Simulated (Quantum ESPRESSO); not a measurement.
# 2H-MoSSe, 1 layer: a series in the field along the normal, part 3 of 4

Wanted: a table for 2H-MoSSe, 1 layer against the field along the normal, and what can be fitted to it.

Quantum ESPRESSO 7.5; plane-wave DFT, PBE, GBRV ultrasoft pseudopotentials.

So far. Step 2 (Relaxing cell and ions of the reference):  The last row is no step: it is a fresh SCF in the final cell with a new plane-wave basis, +0 meV from the row before.

### 5. Bands along a path, 0 V/Å

Bands along a path place the edges.

m0.bands.in

```
&control
  prefix = 'm0.bands'
  outdir = './out'
  pseudo_dir = './pseudo'
  calculation = 'bands'
  tefield = .true.
  dipfield = .true.
/
&system
  ibrav = 0
  nat = 3
  ntyp = 3
  ecutwfc = 40
  ecutrho = 200
  occupations = 'smearing'
  smearing = 'fd'
  degauss = 0.002
  edir = 3
  emaxpos = 0.97
  eopreg = 0.04
  eamp = 0.0
  nbnd = 19
/
&electrons
  conv_thr = 1e-07
  mixing_beta = 0.4
  electron_maxstep = 120
  mixing_mode = 'local-TF'
/
ATOMIC_SPECIES
  Se  78.9710  se_pbe_v1.uspp.F.UPF
  Mo  95.9500  mo_pbe_v1.uspp.F.UPF
  S   32.0600  s_pbe_v1.4.uspp.F.UPF
CELL_PARAMETERS angstrom
  3.21824305600000 0.00000000000000 0.00000000000000
  -1.60912152800000 2.78708024200000 0.00000000000000
  0.00000000000000 0.00000000000000 20.39307137800000
ATOMIC_POSITIONS crystal
  Se  0.333333333300 0.666666666700 0.420951816100
  Mo  0.000000000000 0.000000000000 0.504718729100
  S   0.333333333300 0.666666666700 0.579816111300
K_POINTS crystal_b
4
  0.0000000000 0.0000000000 0.0000000000 10
  0.5000000000 0.0000000000 0.0000000000 10
  0.3333333333 0.3333333333 0.0000000000 10
  0.0000000000 0.0000000000 0.0000000000 1
```

Command:

```bash
> cp -r out/m0.scf.save out/m0.bands.save
> cp out/m0.scf.xml out/m0.bands.xml
> OMP_NUM_THREADS=1 mpirun -n 4 pw.x -nk 4 -in m0.bands.in > m0.bands.out
```

Log:

```text
[banner, memory and clock lines left out]
Program PWSCF v.7.5 starts

          URL

     Presently no symmetry can be used with electric field

     Atomic positions and unit cell read from directory:
     ./out/m0.bands.save/

     G-vector sticks info

     bravais-lattice index     =            0
     lattice parameter (alat)  =       6.0816  a.u.
     unit-cell volume          =    1234.3762 (a.u.)^3
     number of atoms/cell      =            3
     number of atomic types    =            3
     number of electrons       =        26.00
     number of Kohn-Sham states=           19
     kinetic-energy cutoff     =      40.0000  Ry
     charge density cutoff     =     200.0000  Ry
     Exchange-correlation=  SLA  PW   PBX  PBC
                           (   1   4   3   4   0   0   0)

     celldm(1)=   6.081598  celldm(2)=   0.000000  celldm(3)=   0.000000
     celldm(4)=   0.000000  celldm(5)=   0.000000  celldm(6)=   0.000000

     crystal axes: (cart. coord. in units of alat)
               a(1) = (   1.000000   0.000000   0.000000 )
               a(2) = (  -0.500000   0.866025   0.000000 )
               a(3) = (   0.000000   0.000000   6.336710 )

     reciprocal axes: (cart. coord. in units 2 pi/alat)
               b(1) = (  1.000000  0.577350 -0.000000 )
               b(2) = (  0.000000  1.154701  0.000000 )
               b(3) = (  0.000000 -0.000000  0.157811 )

     PseudoPot. # 1 for Se read from file:
     ./pseudo/se_pbe_v1.uspp.F.UPF
     Pseudo is Ultrasoft + core correction, Zval =  6.0
     Generated by new atomic code, or converted to UPF format
     Using radial grid of  877 points,  6 beta functions with:
                l(1) =   0
                l(2) =   0
                l(3) =   1
                l(4) =   1
                l(5) =   2
                l(6) =   2
     Q(r) pseudized with  8 coefficients,  rinner =    1.300   1.300   1.300
                                                       1.300   1.300

     PseudoPot. # 2 for Mo read from file:
     ./pseudo/mo_pbe_v1.uspp.F.UPF
     Pseudo is Ultrasoft + core correction, Zval = 14.0
     Generated by new atomic code, or converted to UPF format
     Using radial grid of  889 points,  6 beta functions with:
                l(1) =   0
                l(2) =   0
                l(3) =   1
                l(4) =   1
                l(5) =   2
                l(6) =   2
     Q(r) pseudized with  6 coefficients,  rinner =    1.000   1.000   1.000
                                                       1.000   1.000

     PseudoPot. # 3 for S  read from file:
     ./pseudo/s_pbe_v1.4.uspp.F.UPF
     Pseudo is Ultrasoft + core correction, Zval =  6.0
     Generated by new atomic code, or converted to UPF format
     Using radial grid of  907 points,  6 beta functions with:
                l(1) =   0
                l(2) =   0
                l(3) =   1
                l(4) =   1
                l(5) =   2
                l(6) =   2
     Q(r) pseudized with  8 coefficients,  rinner =    1.300   1.300   1.300
                                                       1.300   1.300

     atomic species   valence    mass     pseudopotential
     Se                6.00    78.97100     Se( 1.00)
     Mo               14.00    95.95000     Mo( 1.00)
     S                 6.00    32.06000     S ( 1.00)

     No symmetry found

   Cartesian axes

     site n.     atom                  positions (alat units)
         1        Se     tau(   1) = (  -0.0000000   0.5773503   2.6674494  )
         2        Mo     tau(   2) = (   0.0000000   0.0000000   3.1982560  )
         3        S      tau(   3) = (  -0.0000000   0.5773503   3.6741263  )

     number of k points=    31  Fermi-Dirac smearing, width (Ry)=  0.0020
                       cart. coord. in units 2pi/alat
        k(    1) = (   0.0000000   0.0000000   0.0000000), wk =   0.0645161
        k(    2) = (   0.0500000   0.0288675   0.0000000), wk =   0.0645161
        k(    3) = (   0.1000000   0.0577350   0.0000000), wk =   0.0645161
        k(    4) = (   0.1500000   0.0866025   0.0000000), wk =   0.0645161
        k(    5) = (   0.2000000   0.1154701   0.0000000), wk =   0.0645161
        k(    6) = (   0.2500000   0.1443376   0.0000000), wk =   0.0645161
        k(    7) = (   0.3000000   0.1732051   0.0000000), wk =   0.0645161
        k(    8) = (   0.3500000   0.2020726   0.0000000), wk =   0.0645161
        k(    9) = (   0.4000000   0.2309401   0.0000000), wk =   0.0645161
        k(   10) = (   0.4500000   0.2598076   0.0000000), wk =   0.0645161
        k(   11) = (   0.5000000   0.2886751   0.0000000), wk =   0.0645161
        k(   12) = (   0.4833333   0.3175426   0.0000000), wk =   0.0645161
        k(   13) = (   0.4666667   0.3464102   0.0000000), wk =   0.0645161
        k(   14) = (   0.4500000   0.3752777   0.0000000), wk =   0.0645161
        k(   15) = (   0.4333333   0.4041452   0.0000000), wk =   0.0645161
        k(   16) = (   0.4166667   0.4330127   0.0000000), wk =   0.0645161
        k(   17) = (   0.4000000   0.4618802   0.0000000), wk =   0.0645161
        k(   18) = (   0.3833333   0.4907477   0.0000000), wk =   0.0645161
        k(   19) = (   0.3666667   0.5196152   0.0000000), wk =   0.0645161
        k(   20) = (   0.3500000   0.5484828   0.0000000), wk =   0.0645161
        k(   21) = (   0.3333333   0.5773503   0.0000000), wk =   0.0645161
        k(   22) = (   0.3000000   0.5196152   0.0000000), wk =   0.0645161
        k(   23) = (   0.2666667   0.4618802   0.0000000), wk =   0.0645161
        k(   24) = (   0.2333333   0.4041452   0.0000000), wk =   0.0645161
        k(   25) = (   0.2000000   0.3464102   0.0000000), wk =   0.0645161
        k(   26) = (   0.1666667   0.2886751   0.0000000), wk =   0.0645161
        k(   27) = (   0.1333333   0.2309401   0.0000000), wk =   0.0645161
        k(   28) = (   0.1000000   0.1732051   0.0000000), wk =   0.0645161
        k(   29) = (   0.0666667   0.1154701   0.0000000), wk =   0.0645161
        k(   30) = (   0.0333333   0.0577350   0.0000000), wk =   0.0645161
        k(   31) = (   0.0000000   0.0000000   0.0000000), wk =   0.0645161

     Dense  grid:    59063 G-vectors     FFT dimensions: (  27,  27, 180)

     Smooth grid:    42215 G-vectors     FFT dimensions: (  25,  25, 160)

     The potential is recalculated from file :
     ./out/m0.bands.save/charge-density

     negative rho (up, down):  2.804E-03 0.000E+00

     Adding external electric field

     Computed dipole along edir(3) :
        Dipole               -0.0715 Ry au,         -0.1816 Debye
        Dipole field         -0.0007 Ry au,

        Potential amp.        0.0538 Ry
        Total length         36.9958 bohr

     Starting wfcs are   21 randomized atomic wfcs

     Band Structure Calculation
     Davidson diagonalization with overlap

     ethr =  3.85E-10,  avg # of iterations = 64.2

     End of band structure calculation

          k = 0.0000 0.0000 0.0000 (  5237 PWs)   bands (ev):

   -61.4870 -35.6442 -35.4266 -35.4266 -14.9641 -13.6534  -6.2111  -3.0965
    -3.0965  -2.6545  -1.8135  -1.8135  -0.7437   2.2198   2.2198   2.5589
     2.5589   3.7480   4.4582

          k = 0.0500 0.0289 0.0000 (  5241 PWs)   bands (ev):

   -61.4862 -35.6425 -35.4349 -35.4285 -14.9274 -13.6352  -6.1674  -3.2080
    -3.0665  -2.7219  -1.8665  -1.7824  -0.7506   2.1473   2.2667   2.3844
     2.5212   3.8096   4.5102

          k = 0.1000 0.0577 0.0000 (  5241 PWs)   bands (ev):

   -61.4839 -35.6377 -35.4589 -35.4340 -14.8191 -13.5813  -6.0416  -3.4811
    -2.9860  -2.9250  -2.0021  -1.7420  -0.7884   1.9447   2.0559   2.2841
     2.5264   3.9702   4.6598

          k = 0.1500 0.0866 0.0000 (  5255 PWs)   bands (ev):

   -61.4803 -35.6302 -35.4962 -35.4425 -14.6445 -13.4950  -5.8526  -3.8279
    -3.2387  -2.8953  -2.1500  -1.7776  -0.8977   1.5824   1.9517   2.1191
     2.7173   4.2151   4.9020

          k = 0.2000 0.1155 0.0000 (  5251 PWs)   bands (ev):

   -61.4758 -35.6207 -35.5427 -35.4532 -14.4132 -13.3816  -5.6438  -4.1838
    -3.6276  -2.8947  -2.1853  -1.9160  -1.1000   1.3344   1.9141   2.0167
     2.9456   4.5443   5.2342

          k = 0.2500 0.1443 0.0000 (  5263 PWs)   bands (ev):

   -61.4708 -35.6102 -35.5939 -35.4651 -14.1391 -13.2489  -5.5121  -4.4708
    -4.0561  -3.0315  -2.1112  -2.0513  -1.3483   1.2624   1.7269   2.2141
     3.1551   4.9544   5.6508

          k = 0.3000 0.1732 0.0000 (  5263 PWs)   bands (ev):

   -61.4658 -35.6448 -35.5995 -35.4769 -13.8419 -13.1076  -5.5958  -4.6490
    -4.4255  -3.2160  -2.2969  -1.8441  -1.5417   1.3307   1.5878   2.4775
     3.3239   5.4323   6.1389

          k = 0.3500 0.2021 0.0000 (  5274 PWs)   bands (ev):

   -61.4613 -35.6902 -35.5900 -35.4876 -13.5486 -12.9710  -5.8610  -4.9648
    -4.5086  -3.3867  -2.4371  -1.6412  -1.5931   1.4831   1.5114   2.7366
     3.4463   5.9295   6.6213

          k = 0.4000 0.2309 0.0000 (  5284 PWs)   bands (ev):

   -61.4577 -35.7261 -35.5824 -35.4960 -13.2946 -12.8545  -6.1566  -5.2638
    -4.5360  -3.5190  -2.5300  -1.5014  -1.4828   1.4921   1.6707   2.9339
     3.5254   5.8836   6.5567

          k = 0.4500 0.2598 0.0000 (  5298 PWs)   bands (ev):

   -61.4554 -35.7490 -35.5775 -35.5014 -13.1201 -12.7741  -6.3788  -5.4539
    -4.5747  -3.6018  -2.5829  -1.3862  -1.3650   1.5036   1.8406   3.0397
     3.5687   5.4006   6.9140

          k = 0.5000 0.2887 0.0000 (  5300 PWs)   bands (ev):

   -61.4546 -35.7569 -35.5758 -35.5032 -13.0579 -12.7449  -6.4610  -5.5186
    -4.5928  -3.6299  -2.6000  -1.3542  -1.3024   1.5125   1.9145   3.0674
     3.5822   5.2090   7.0290

          k = 0.4833 0.3175 0.0000 (  5292 PWs)   bands (ev):

   -61.4545 -35.7557 -35.5757 -35.5055 -13.0523 -12.7412  -6.4452  -5.5235
    -4.5882  -3.6414  -2.5953  -1.5559  -1.1643   1.5150   1.9246   3.0887
     3.5189   5.2325   7.1269

          k = 0.4667 0.3464 0.0000 (  5282 PWs)   bands (ev):

   -61.4543 -35.7524 -35.5751 -35.5123 -13.0358 -12.7304  -6.3982  -5.5388
    -4.5746  -3.6710  -2.5849  -1.8435  -1.0575   1.5161   1.9575   3.1447
     3.3613   5.2945   7.3675

          k = 0.4500 0.3753 0.0000 (  5282 PWs)   bands (ev):

   -61.4539 -35.7469 -35.5743 -35.5232 -13.0096 -12.7132  -6.3212  -5.5661
    -4.5534  -3.7066  -2.5773  -2.1830  -0.9892   1.5014   2.0179   3.0946
     3.2966   5.3806   7.5653

          k = 0.4333 0.4041 0.0000 (  5280 PWs)   bands (ev):

   -61.4533 -35.7393 -35.5732 -35.5376 -12.9753 -12.6909  -6.2163  -5.6059
    -4.5267  -3.7348  -2.6070  -2.5311  -0.9423   1.4601   2.1051   2.8810
     3.4183   5.4819   7.7431

          k = 0.4167 0.4330 0.0000 (  5310 PWs)   bands (ev):

   -61.4528 -35.7299 -35.5719 -35.5549 -12.9355 -12.6652  -6.0878  -5.6554
    -4.4978  -3.7460  -2.9607  -2.5875  -0.9015   1.3911   2.2079   2.6800
     3.5703   5.5956   7.8792

          k = 0.4000 0.4619 0.0000 (  5312 PWs)   bands (ev):

   -61.4521 -35.7189 -35.5741 -35.5706 -12.8933 -12.6382  -5.9483  -5.7009
    -4.4732  -3.7367  -3.3459  -2.6251  -0.8558   1.3005   2.2934   2.5399
     3.7269   5.7217   7.7863

          k = 0.3833 0.4907 0.0000 (  5308 PWs)   bands (ev):

   -61.4515 -35.7065 -35.5941 -35.5693 -12.8526 -12.6122  -5.8642  -5.6734
    -4.4663  -3.7334  -3.6732  -2.6782  -0.8007   1.1990   2.2774   2.5419
     3.8700   5.8622   7.4016

          k = 0.3667 0.5196 0.0000 (  5318 PWs)   bands (ev):

   -61.4510 -35.6935 -35.6135 -35.5683 -12.8177 -12.5902  -5.8850  -5.5233
    -4.5109  -3.9761  -3.6597  -2.7397  -0.7404   1.1017   2.2103   2.6244
     3.9833   6.0189   7.0133

          k = 0.3500 0.5485 0.0000 (  5314 PWs)   bands (ev):

   -61.4507 -35.6815 -35.6299 -35.5676 -12.7934 -12.5749  -5.9173  -5.3576
    -4.6358  -4.1047  -3.6212  -2.7934  -0.6889   1.0280   2.1662   2.6950
     4.0548   6.1901   6.6839

          k = 0.3333 0.5774 0.0000 (  5340 PWs)   bands (ev):

   -61.4506 -35.6755 -35.6374 -35.5673 -12.7843 -12.5692  -5.9307  -5.2732
    -4.7232  -4.1310  -3.6039  -2.8165  -0.6671   0.9995   2.1526   2.7228
     4.0786   6.3181   6.4987

          k = 0.3000 0.5196 0.0000 (  5308 PWs)   bands (ev):

   -61.4512 -35.6892 -35.6163 -35.5686 -12.8287 -12.5956  -5.8655  -5.4866
    -4.4481  -4.0743  -3.6775  -2.7118  -0.7654   1.1112   2.1824   2.6002
     3.9989   6.1827   6.8768

          k = 0.2667 0.4619 0.0000 (  5302 PWs)   bands (ev):

   -61.4531 -35.6981 -35.5829 -35.5727 -12.9761 -12.6769  -5.7180  -5.6009
    -4.2321  -3.8416  -3.7499  -2.4656  -0.9859   1.3087   2.1286   2.3749
     3.8335   6.3483   7.2935

          k = 0.2333 0.4041 0.0000 (  5288 PWs)   bands (ev):

   -61.4565 -35.6893 -35.5798 -35.5494 -13.2266 -12.8045  -5.6939  -5.2521
    -4.2688  -3.9015  -3.2742  -2.1913  -1.1807   1.3071   1.9063   2.2877
     3.6913   6.5593   7.0424

          k = 0.2000 0.3464 0.0000 (  5252 PWs)   bands (ev):

   -61.4612 -35.6621 -35.5897 -35.5181 -13.5506 -12.9627  -5.5549  -4.7527
    -4.3938  -3.8829  -2.7919  -1.9695  -1.2745   1.1158   1.7825   2.1576
     3.5842   5.9945   6.6925

          k = 0.1667 0.2887 0.0000 (  5254 PWs)   bands (ev):

   -61.4668 -35.6196 -35.6015 -35.4906 -13.9043 -13.1335  -5.4208  -4.5040
    -4.1659  -3.7301  -2.4315  -1.8367  -1.2626   1.0529   1.7032   2.0018
     3.4307   5.3539   6.0423

          k = 0.1333 0.2309 0.0000 (  5242 PWs)   bands (ev):

   -61.4727 -35.6141 -35.5677 -35.4676 -14.2461 -13.2994  -5.5057  -4.3377
    -3.7116  -3.3479  -2.3547  -1.7092  -1.1411   1.1754   1.7562   1.8849
     3.1847   4.8033   5.4891

          k = 0.1000 0.1732 0.0000 (  5264 PWs)   bands (ev):

   -61.4783 -35.6259 -35.5146 -35.4497 -14.5432 -13.4450  -5.7479  -3.9779
    -3.3554  -2.9570  -2.3651  -1.6447  -0.9503   1.4375   1.8512   1.9903
     2.8757   4.3626   5.0472

          k = 0.0667 0.1155 0.0000 (  5240 PWs)   bands (ev):

   -61.4829 -35.6356 -35.4687 -35.4368 -14.7717 -13.5578  -5.9880  -3.5787
    -3.0297  -2.9330  -2.1154  -1.6858  -0.8086   1.8421   1.9703   2.2403
     2.5847   4.0380   4.7253

          k = 0.0333 0.0577 0.0000 (  5237 PWs)   bands (ev):

   -61.4859 -35.6420 -35.4376 -35.4292 -14.9152 -13.6291  -6.1530  -3.2418
    -3.0575  -2.7440  -1.8885  -1.7695  -0.7535   2.1251   2.2739   2.3401
     2.5100   3.8288   4.5272

          k = 0.0000 0.0000 0.0000 (  5237 PWs)   bands (ev):

   -61.4870 -35.6442 -35.4266 -35.4266 -14.9641 -13.6534  -6.2111  -3.0965
    -3.0965  -2.6545  -1.8135  -1.8135  -0.7437   2.2198   2.2198   2.5589
     2.5589   3.7480   4.4582

     XML data file, pseudopotentials, collected wavefunctions

                                        0.00s GPU  (     603 calls)
```

It took 19 s on 4 MPI ranks of Arm Neoverse V1, shared host; peak memory 0.3 GiB; 74 s of CPU time.

Numbers from this step:

| Item | Value |
| --- | --- |
| valence top, on the run's zero | -0.6671 eV |
| conduction bottom, on the run's zero | 0.9995 eV |

Band numbers count within the set of bands kept for display. Electronic bands along the path, in eV, zero at the highest filled level of the SCF mesh; v1 is the highest filled band, c1 the lowest empty one:

| point | v4 | v3 | v2 | v1 | c1 | c2 | c3 | c4 |
| --- | --- | --- | --- | --- | --- | --- | --- | --- |
| Γ | -1.99 | -1.15 | -1.15 | -0.08 | 2.89 | 2.89 | 3.23 | 3.23 |
| halfway | -2.36 | -1.44 | -1.38 | -0.68 | 1.93 | 2.39 | 2.88 | 3.82 |
| M | -2.96 | -1.93 | -0.69 | -0.64 | 2.18 | 2.58 | 3.73 | 4.25 |
| halfway | -3.08 | -2.29 | -1.92 | -0.23 | 2.06 | 2.87 | 3.35 | 4.24 |
| K | -3.46 | -2.94 | -2.15 | 0.00 | 1.67 | 2.82 | 3.39 | 4.75 |
| halfway | -3.06 | -1.76 | -1.17 | -0.60 | 1.72 | 2.37 | 2.67 | 4.10 |
| Γ | -1.99 | -1.15 | -1.15 | -0.08 | 2.89 | 2.89 | 3.23 | 3.23 |

Along this path the valence top lies at K and the conduction bottom at K.

### 6. SCF with pw.x, 0.05 V/Å

m1.scf.in

```
&control
  prefix = 'm1.scf'
  outdir = './out'
  pseudo_dir = './pseudo'
  calculation = 'scf'
  tprnfor = .true.
  tefield = .true.
  dipfield = .true.
/
&system
  ibrav = 0
  nat = 3
  ntyp = 3
  ecutwfc = 40
  ecutrho = 200
  occupations = 'smearing'
  smearing = 'fd'
  degauss = 0.002
  edir = 3
  emaxpos = 0.97
  eopreg = 0.04
  eamp = 0.00097235
  nbnd = 19
/
&electrons
  conv_thr = 1e-09
  mixing_beta = 0.4
  electron_maxstep = 120
  mixing_mode = 'plain'
  startingpot = 'file'
/
ATOMIC_SPECIES
  Se  78.9710  se_pbe_v1.uspp.F.UPF
  Mo  95.9500  mo_pbe_v1.uspp.F.UPF
  S   32.0600  s_pbe_v1.4.uspp.F.UPF
CELL_PARAMETERS angstrom
  3.21824305600000 0.00000000000000 0.00000000000000
  -1.60912152800000 2.78708024200000 0.00000000000000
  0.00000000000000 0.00000000000000 20.39307137800000
ATOMIC_POSITIONS crystal
  Se  0.333333333300 0.666666666700 0.420951816100
  Mo  0.000000000000 0.000000000000 0.504718729100
  S   0.333333333300 0.666666666700 0.579816111300
K_POINTS automatic
  12 12 1 0 0 0
```

Command:

```bash
> cp -r out/m0.scf.save out/m1.scf.save
> OMP_NUM_THREADS=1 mpirun -n 4 pw.x -nk 4 -in m1.scf.in > m1.scf.out
```

Log:

```text
[banner, memory and clock lines left out]
Program PWSCF v.7.5 starts
[...]
number of electrons       =        26.00
     number of Kohn-Sham states=           19
     kinetic-energy cutoff     =      40.0000  Ry
     charge density cutoff     =     200.0000  Ry
[...]
number of k points=    74  Fermi-Dirac smearing, width (Ry)=  0.0020
[...]
Dense  grid:    59063 G-vectors     FFT dimensions: (  27,  27, 180)
[...]
The initial density is read from file :
[...]
negative rho (up, down):  2.804E-03 0.000E+00
[...]
Starting wfcs are   21 randomized atomic wfcs
[...]
negative rho (up, down):  2.802E-03 0.000E+00
[...]
estimated scf accuracy    <       0.00243054 Ry
[...]
negative rho (up, down):  2.804E-03 0.000E+00
[...]
estimated scf accuracy    <       0.03254258 Ry
[...]
negative rho (up, down):  2.803E-03 0.000E+00
[...]
estimated scf accuracy    <       0.00001799 Ry
[...]
negative rho (up, down):  2.804E-03 0.000E+00
[...]
estimated scf accuracy    <       0.00000404 Ry
[...]
negative rho (up, down):  2.804E-03 0.000E+00
[...]
estimated scf accuracy    <       0.00000050 Ry
[...]
negative rho (up, down):  2.804E-03 0.000E+00
[...]
estimated scf accuracy    <       0.00000008 Ry
[...]
negative rho (up, down):  2.804E-03 0.000E+00
[...]
estimated scf accuracy    <          1.6E-09 Ry
[...]
negative rho (up, down):  2.804E-03 0.000E+00
[...]
Computed dipole along edir(3) :
        Dipole               -0.0464 Ry au,         -0.1179 Debye
        Dipole field         -0.0005 Ry au,
        E field amplitude [Ha a.u.]:  9.7235E-04
        Potential amp.        0.1069 Ry
        Total length         36.9958 bohr
[...]
the Fermi energy is    -0.0579 ev
!    total energy              =    -207.21032168 Ry
     estimated scf accuracy    <          2.5E-10 Ry
     smearing contrib. (-TS)   =      -0.00000000 Ry
     internal energy E=F+TS    =    -207.21032168 Ry
[...]
one-electron contribution =   -1107.99439206 Ry
     hartree contribution      =     554.78336264 Ry
     xc contribution           =     -57.57626245 Ry
     ewald contribution        =     403.57685813 Ry
     electric field correction =       0.00011206 Ry
     convergence has been achieved in   8 iterations
     negative rho (up, down):  2.804E-03 0.000E+00
[...]
Total force =     0.006666     Total SCF correction =     0.000074
[...]
```

Wall time 43 s (4 MPI ranks); peak memory 0.48 GiB; 2.8 min of CPU time.

This step gave:

- free energy: -2819.2400 eV
- Fermi energy: -0.0579 eV
- dipole along the normal: -0.02455 e·Å
- valence top, on the run's zero: -0.6625 eV
- conduction bottom, on the run's zero: 1.004 eV

(Continued in part 4 of 4.)

[Logs are printed without paths, hosts, clocks, repeated set-up lines and the standing remarks that a program may print on its own settings, such as how far it seeks lower states.]

[Hosts, paths, dates, database ids (printed as entryN), source tags and the programs' standing remarks are cut or masked in the printed files.]

[Maps of the electrostatic potential energy from the unnamed code leave out the sawtooth potential of an applied field or a dipole correction, so their vacuum need not be flat; planar profiles and work functions include it.]
